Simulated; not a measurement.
## 1T-VSeTe monolayer in a perpendicular field

The cell holds 3 atoms: 1 Te, 1 V and 1 Se. Cell: a = 3.429 Å, b = 3.429 Å, c = 21.316 Å, α = 90.0°, β = 90.0°, γ = 120.0°. Vacuum lies along c.

| Item | Value |
| --- | --- |
| method | plane-wave DFT, PBE-D3(BJ), built-in PAW (set soft_1); PAW set soft_1 (and 1 further level or step) |
| program | unnamed code |
| settings of one run | cutoff 420 eV, 18×18×1 k-mesh, smearing width 0.02585 eV, collinear spin, 1 layers, stack 1T-VSeTe monolayer, PAW set soft 1, starting moments -0.05 0.78 -0.02 μB |
| cost | 4 runs, 4 min in all on 2 threads of Arm Neoverse V2, shared host (the runs of this entry) |
| notes | The run is spin-polarised, with a total moment of 0.85 μB a cell (absolute 1.09). The program’s warnings: xc potential rough in thin density. There is no gap over 0.03 eV, with or without the field. For an open d or f shell that can be the fault of a semilocal functional without a Hubbard term. Spin-orbit coupling is left out, which matters for the bands of elements this heavy. |
| gap without field | none |
| work function, upper face | 4.96 eV |
| step between the vacuum levels | 0.572 eV |
| equivalent conductor thickness, atoms held | 5.81 Å |

The induced dipole equals that of a perfect conductor 5.81 Å thick, while the outer atoms lie 3.32 Å apart. The two faces differ: the vacuum level above lies 0.57 eV higher than the one below.

### 1T-MnSTe monolayer in a perpendicular field

The cell holds 3 atoms: 1 Te, 1 Mn and 1 S. Cell: a = 3.478 Å, b = 3.478 Å, c = 20.931 Å, α = 90.0°, β = 90.0°, γ = 120.0°. Vacuum lies along c.

- method: plane-wave DFT, PBE-D3(BJ), built-in PAW (set soft_1); PAW set soft_1 (and 1 further level or step)
- program: unnamed code
- settings of one run: cutoff 420 eV, 18×18×1 k-mesh, smearing width 0.02585 eV, collinear spin, 1 layers, stack 1T-MnSTe monolayer, PAW set soft 1, starting moments -0.06 2.73 0 μB
- cost: 4 runs, 4 min in all on 2 threads of Arm Neoverse V2, shared host (the runs of this entry)
- notes: The run is spin-polarised, with a total moment of 2.98 μB a cell (absolute 3.29). The program’s warnings: xc potential rough in thin density. There is no gap over 0.03 eV, with or without the field. For an open d or f shell that can be the fault of a semilocal functional without a Hubbard term. Spin-orbit coupling is left out, which matters for the bands of elements this heavy.
- gap without field: none
- work function, upper face: 5.42 eV
- step between the vacuum levels: 1.12 eV
- equivalent conductor thickness, atoms held: 5.33 Å

The induced dipole equals that of a perfect conductor 5.33 Å thick, while the outer atoms lie 2.93 Å apart. The two faces differ: the vacuum level above lies 1.12 eV higher than the one below.

## Hf2COF MXene monolayer in a perpendicular field

The cell holds 5 atoms: 1 F, 2 Hf, 1 C and 1 O. Its edges and angles: a = 3.244 Å, b = 3.244 Å, c = 22.930 Å, α = 90.0°, β = 90.0°, γ = 120.0°. Vacuum lies along c.

- method: plane-wave DFT, PBE-D3(BJ), built-in PAW (set soft_1); PAW set soft_1 (and 1 further level or step)
- program: unnamed code
- settings of one run: cutoff 420 eV, 18×18×1 k-mesh, smearing width 0.02585 eV, 1 layers, stack Hf2COF MXene monolayer, PAW set soft 1
- cost: 4 runs, 8.2 min in all on 2 threads of Arm Neoverse V2, shared host (the runs of this entry)
- notes: The program’s warnings: xc potential rough in thin density. There is no gap over 0.03 eV, with or without the field. The first relaxation ran with spin and lost its moment, and the later runs have none; other magnetic states were not tried. Spin-orbit coupling is left out, which matters for the bands of elements this heavy. The MXene’s terminations sit over the metal atoms of its far layer; the site over carbon or nitrogen, which some compounds prefer, was not run.
- gap without field: none
- work function, upper face: 5.15 eV
- step between the vacuum levels: 1.83 eV
- equivalent conductor thickness, atoms held: 5.54 Å

The induced dipole equals that of a perfect conductor 5.54 Å thick, while the outer atoms lie 4.93 Å apart. The two faces differ: the vacuum level above lies 1.83 eV higher than the one below.

[Hosts, paths, dates, database ids (printed as entryN), source tags and the programs' standing remarks are cut or masked in the printed files.]

[Maps of the electrostatic potential energy from the program leave out the sawtooth potential of an applied field or a dipole correction, so their vacuum need not be flat; planar profiles and work functions include it.]
